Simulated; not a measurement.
# Simulated STM of Cu(111)-(2x2)-Na surface alloy, part 2 of 2

What would an STM show on Cu(111)-(2x2)-Na surface alloy at several biases?

Plane-wave DFT, LDA, built-in PAW (the session's first sound run).

So far, work function, upper face (eV): step 2 (relaxation, LDA) 3.06; step 3 (images and spectra, LDA) 3.05; step 4 (another functional: hamiltonian.xc = "rpbe") 2.69.

## (5) Another functional: hamiltonian.xc = "pbe"

This step: plane-wave DFT, PBE, built-in PAW; Tersoff-Hamann images, but for the change named below.

The geometry is kept and the functional is PBE; other changes against the main runs: but for the change named below files.

input.yaml

```yaml
crystal:
  lattice:
    - [5.1053109602, 0.0, 0.0]
    - [2.5526554801, 4.4213289857, 0.0]
    - [0.0, 0.0, 24.0967034153]
  atoms:
    - { symbol: Cu, position: [0.0, 0.0, 0.3527453467] }
    - { symbol: Cu, position: [0.0, 0.5, 0.3527453467] }
    - { symbol: Cu, position: [0.5, 0.0, 0.3527453467] }
    - { symbol: Cu, position: [0.5, 0.5, 0.3527453467] }
    - { symbol: Cu, position: [0.1666666667, 0.1666666667, 0.4392399362] }
    - { symbol: Cu, position: [0.1666666667, 0.6666666667, 0.4392399362] }
    - { symbol: Cu, position: [0.6666666667, 0.1666666667, 0.4392399362] }
    - { symbol: Cu, position: [0.6666666667, 0.6666666667, 0.4392399362] }
    - { symbol: Cu, position: [0.3362750577, 0.3362750577, 0.521101655] }
    - { symbol: Cu, position: [0.3362750577, 0.8274498847, 0.521101655] }
    - { symbol: Cu, position: [0.8274498847, 0.3362750577, 0.521101655] }
    - { symbol: Cu, position: [0.8333333333, 0.8333333333, 0.5204167343] }
    - { symbol: Cu, position: [-5.04698e-05, -5.04698e-05, 0.6002090481] }
    - { symbol: Cu, position: [-5.04698e-05, 0.5001009395, 0.6002090481] }
    - { symbol: Cu, position: [0.5001009395, -5.04698e-05, 0.6002090481] }
    - { symbol: Na, position: [0.5, 0.5, 0.6553190272] }
kpoints:
  mp_grid: { grid: [12, 12, 1] }
hamiltonian:
  xc: pbe
scf:
  occupations: { method: fermi_dirac, width: 0.05 }
  convergence: { dr2_threshold: 1.0e-09 }
  n_extra_bands: 31
efield:
  axis: 3
  dipole_correction: true
  ramp_position: 0.97
  ramp_width: 0.06
output:
  band_densities: [{ e_range: [-0.4, 0] }, { e_range: [0, 0.4] }]
  write_potential: true
  write_density: true
  volumetric_format: npy
```

Run with:

```
dft run input.yaml --threads 4 --pin off --max-ram 12288MiB --backend cpu --events-out ev --progress --plain --runs-dir out
```

Elapsed: 78 s, on 4 threads of Arm Neoverse V2, shared host; peak memory 3.2 GiB; 5.2 min of CPU time.

This step gave:

```yaml
energy_at_zero_smearing: -100860.3340 eV
work_function_upper_face: 2.809 eV
work_function_lower_face: 4.807 eV
dipole_along_the_normal: 0.2492 e·Å
decay_constant_at_minus_0p4_v: 0.8703 Å⁻¹
decay_constant_at_plus_0p4_v: 0.8182 Å⁻¹
step_between_the_vacuum_levels: -1.998 eV
```

Tip height over the top atom over a1 and a2. Constant current at the density 9.495e-05 e/Å^3, sample bias -0.4 V.

Values in Å, 12 rows by 16 columns, each cell a mean:
```
2.990 2.989 2.989 2.987 2.987 2.987 2.988 2.989 2.990 2.990 2.990 2.990 2.989 2.989 2.989 2.990
2.992 2.995 2.997 2.998 2.999 3.000 3.000 2.999 2.997 2.995 2.993 2.990 2.989 2.988 2.988 2.990
2.993 2.998 3.004 3.009 3.013 3.015 3.016 3.015 3.012 3.008 3.003 2.997 2.993 2.989 2.988 2.990
2.993 2.999 3.005 3.013 3.019 3.025 3.027 3.027 3.024 3.019 3.012 3.005 2.998 2.993 2.990 2.990
2.991 2.995 3.003 3.012 3.021 3.029 3.035 3.037 3.036 3.032 3.024 3.015 3.007 2.998 2.992 2.990
2.988 2.991 2.997 3.006 3.016 3.026 3.034 3.039 3.040 3.037 3.031 3.022 3.012 3.002 2.994 2.989
2.983 2.983 2.987 2.994 3.005 3.016 3.026 3.033 3.038 3.038 3.034 3.027 3.017 3.006 2.995 2.987
2.978 2.976 2.977 2.983 2.992 3.003 3.014 3.024 3.031 3.033 3.031 3.026 3.017 3.006 2.995 2.985
2.975 2.970 2.969 2.972 2.978 2.987 2.998 3.008 3.016 3.021 3.022 3.020 3.014 3.005 2.995 2.985
2.977 2.970 2.967 2.967 2.971 2.978 2.986 2.995 3.004 3.010 3.012 3.012 3.009 3.003 2.995 2.986
2.981 2.975 2.970 2.968 2.969 2.973 2.978 2.985 2.992 2.997 3.000 3.001 3.001 2.998 2.994 2.988
2.986 2.981 2.977 2.975 2.974 2.976 2.979 2.984 2.988 2.991 2.993 2.994 2.994 2.993 2.992 2.989
```
Columns: a1 from 0 to 0.944; rows upwards: a2 from 0 to 0.944.

Tip height over the top atom over a1 and a2. Constant current at the density 1.178e-04 e/Å^3, sample bias +0.4 V.

Values in Å, 12 rows by 16 columns, each cell a mean:
```
2.96 2.97 2.98 2.99 2.99 2.99 2.99 2.98 2.97 2.96 2.95 2.94 2.94 2.94 2.94 2.95
2.96 2.97 2.99 3.00 3.01 3.01 3.01 3.00 2.99 2.98 2.96 2.95 2.94 2.93 2.93 2.94
2.95 2.97 3.00 3.01 3.03 3.04 3.04 3.04 3.03 3.01 2.99 2.97 2.95 2.94 2.93 2.94
2.96 2.97 3.00 3.02 3.04 3.06 3.07 3.07 3.06 3.04 3.02 3.00 2.97 2.96 2.94 2.94
2.96 2.97 3.00 3.02 3.04 3.07 3.08 3.09 3.08 3.07 3.05 3.03 3.00 2.98 2.96 2.96
2.96 2.97 2.99 3.01 3.04 3.06 3.08 3.09 3.09 3.09 3.07 3.05 3.03 3.00 2.98 2.97
2.97 2.97 2.98 3.00 3.02 3.04 3.06 3.08 3.09 3.09 3.08 3.06 3.04 3.02 3.00 2.98
2.97 2.97 2.97 2.98 3.00 3.02 3.04 3.06 3.07 3.08 3.07 3.06 3.05 3.02 3.00 2.98
2.97 2.96 2.96 2.96 2.98 2.99 3.01 3.02 3.04 3.05 3.05 3.04 3.03 3.02 3.00 2.99
2.97 2.96 2.96 2.96 2.96 2.97 2.98 3.00 3.01 3.01 3.02 3.02 3.01 3.01 3.00 2.98
2.97 2.96 2.96 2.96 2.96 2.96 2.97 2.97 2.98 2.98 2.98 2.98 2.98 2.98 2.98 2.97
2.97 2.97 2.97 2.97 2.97 2.97 2.97 2.97 2.97 2.96 2.96 2.96 2.96 2.96 2.96 2.96
```
Columns: a1 from 0 to 0.944; rows upwards: a2 from 0 to 0.944.

The work function comes to 2.81 eV, -0.24 eV from the first level.

## (6) Varying the input

This step: plane-wave DFT, LDA, built-in PAW; Tersoff-Hamann images.

A run with a changed input: it repeats the earlier run that gave the images with kpoints.mp_grid.grid from [12, 12, 1] to [4, 4, 1]; its output block differs too.

input.yaml, as its differences from that of step 5:

```diff
@@ -23,5 +23,5 @@
 kpoints:
-  mp_grid: { grid: [12, 12, 1] }
+  mp_grid: { grid: [4, 4, 1] }
 hamiltonian:
-  xc: pbe
+  xc: lda
 scf:
```

It took 19 s on 4 threads; peak memory 1.7 GiB.

```csv
quantity,this run,earlier run,difference
dipole along the normal (e·Å),0.2633,0.2644,-0.0011
decay constant at -0.4 V (Å⁻¹),0.8809,0.9171,-0.036
"corrugation at -0.4 V, setpoint from 3 Å (Å)",0.07128,0.06959,0.0017
decay constant at +0.4 V (Å⁻¹),1.147,0.8677,0.28
"corrugation at +0.4 V, setpoint from 3 Å (Å)",0.5506,0.1508,0.40
```

What moves beyond 0.01 in its unit (for the dipole 0.5 % and 5e-5 e·Å, for corrugations under 0.1 Å a tenth of their size): corrugation at +0.4 V, setpoint from 3 Å (+0.4 Å), decay constant at +0.4 V (+0.279 Å⁻¹) and decay constant at -0.4 V (-0.0362 Å⁻¹).

The change shows in the results, which are not taken further.

## (7) The same run with other settings

This step: plane-wave DFT, LDA, built-in PAW; Tersoff-Hamann images, but for the change named below.

Another changed input: it repeats the earlier run that gave the images with hamiltonian.xc from lda to rpbe and crystal.symmetry to detect: false; its output block differs too.

input.yaml, as its differences from that of step 6:

```diff
@@ -22,6 +22,7 @@
     - { symbol: Na, position: [0.5, 0.5, 0.6553190272] }
+  symmetry: { detect: false }
 kpoints:
-  mp_grid: { grid: [4, 4, 1] }
+  mp_grid: { grid: [12, 12, 1] }
 hamiltonian:
-  xc: lda
+  xc: rpbe
 scf:
```

Run time: 6.2 min. Hardware: 4 threads; peak memory 7.1 GiB; 25 min of CPU time.

Numbers from this step:

| Property | Result |
| --- | --- |
| energy at zero smearing | -100941.0992 eV |
| work function, upper face | 2.689 eV |
| work function, lower face | 4.635 eV |
| dipole along the normal | 0.2428 e·Å |
| decay constant at -0.4 V | 0.8391 Å⁻¹ |
| decay constant at +0.4 V | 0.7854 Å⁻¹ |
| step between the vacuum levels | -1.946 eV |

Tip height over the top atom over a1 and a2. Constant current at the density 1.077e-04 e/Å^3, sample bias -0.4 V.

Ten even steps from '_' (2.959 Å) to '@' (3.050 Å):
```
::::::::::::::::::::::::::::::::::::
------------------------::::::::::::
----==================----::::::::::
----==++++********++++==----::::::::
----==++**##########**++==----::::::
----==++**##%%%%%%%%##**++==----::::
----==++**%%%%@@@@@@%%%%**++==----::
::--==++**##%%@@@@@@@@%%##**++==--::
::::--==++##%%@@@@@@@@@@%%##++==--::
::::::--==**##%%@@@@@@@@%%##**==--::
......::--==**##%%@@@@@@%%##**==--::
........::--==**##%%%%%%%%##**==--::
..______..::--==**####%%####**==--::
..________..::--==++********++==--::
..__________..::--==++++++++++==--::
....________....::--============--::
::....______....::::--------------::
::::............::::::------------::
```
Columns: a1 from 0 to 0.944; rows upwards: a2 from 0 to 0.944.

Tip height over the top atom over a1 and a2. Constant current at the density 1.349e-04 e/Å^3, sample bias +0.4 V.

Ten even steps from '_' (2.92 Å) to '@' (3.11 Å):
```
..::::--------::::::......______....
..::------====------::....________..
..::--====++++++====--::..__________
..::--==++********++==--::..________
..::--==****######****==--::..______
..::--++**##%%%%%%%%##**++--::......
..::--==**##%%@@@@@@%%##**==--::....
..::--==**##%%@@@@@@@@%%##**==--::..
::::--==++**%%@@@@@@@@@@%%**++==--::
::::::--==**##%%@@@@@@@@%%##**==--::
::::::----++**##%%@@@@@@%%##**++--::
::::::::--==++**##%%%%%%%%##**++==--
::......::--==++****######****++==--
::........::----==++********++==----
::..........::----======++======----
::::........::::::----------------::
::::::......::::::::::::::::::::::::
::::::::::::::::::::................
```
Columns: a1 from 0 to 0.944; rows upwards: a2 from 0 to 0.944.

```csv
quantity,this run,earlier run,difference
"work function, upper face (eV)",2.689,3.045,-0.36
"work function, lower face (eV)",4.635,5.165,-0.53
dipole along the normal (e·Å),0.2428,0.2644,-0.022
decay constant at -0.4 V (Å⁻¹),0.8391,0.9171,-0.078
"corrugation at -0.4 V, setpoint from 3 Å (Å)",0.09082,0.06959,0.021
decay constant at +0.4 V (Å⁻¹),0.7854,0.8677,-0.082
"corrugation at +0.4 V, setpoint from 3 Å (Å)",0.1875,0.1508,0.037
```

What moves beyond 0.01 in its unit (for the dipole 0.5 % and 5e-5 e·Å, for corrugations under 0.1 Å a tenth of their size): work function, lower face (-0.53 eV), work function, upper face (-0.356 eV), dipole along the normal (-0.0216 e·Å), decay constant at +0.4 V (-0.0823 Å⁻¹) and decay constant at -0.4 V (-0.078 Å⁻¹), among others.

## (8) Summary of results

- work function: 3.05 eV
- filled states, sample bias -0.05 V, setpoint the mean density at 3 Å: corrugation 0.24 Å, highest over Na
- filled states, sample bias -0.05 V, setpoint the mean density at 4.5 Å: corrugation 0.093 Å, highest over Na
- filled states, sample bias -0.4 V, setpoint the mean density at 3 Å: corrugation 0.070 Å, highest over Na
- filled states, sample bias -0.4 V, setpoint the mean density at 4.5 Å: corrugation 0.022 Å, highest over Na
- filled states, sample bias -1.2 V, setpoint the mean density at 3 Å: corrugation 0.076 Å, highest over Na
- filled states, sample bias -1.2 V, setpoint the mean density at 4.5 Å: corrugation 0.027 Å, highest over Na
- empty states, sample bias +0.4 V, setpoint the mean density at 3 Å: corrugation 0.15 Å, highest over Na
- empty states, sample bias +0.4 V, setpoint the mean density at 4.5 Å: corrugation 0.063 Å, highest over Na
- empty states, sample bias +1.2 V, setpoint the mean density at 3 Å: corrugation 0.13 Å, highest over Na
- empty states, sample bias +1.2 V, setpoint the mean density at 4.5 Å: corrugation 0.054 Å, highest over Na

**Reading.** The bright spots lie over Na in the filled states and over Na in the empty states, with corrugations from 0.022 to 0.24 Å. Between 3 and 5 Å the density falls as exp(−2κz) with κ from 0.82 to 0.96 Å⁻¹, so the current drops by a factor of 5.2 to 6.8 per ångström. Windows of 0.1 eV or less hold few states of the mesh, so their images are sensitive to sampling. The Tersoff-Hamann model takes an s-wave tip and leaves out forces between tip and sample. The in-plane cell was held at the value typed in, not relaxed.

[Logs are printed without paths, hosts, clocks, repeated set-up lines and the standing remarks that a program may print on its own settings, such as how far it seeks lower states.]

[Hosts, paths, dates, database ids (printed as entryN), source tags and the programs' standing remarks are cut or masked in the printed files.]
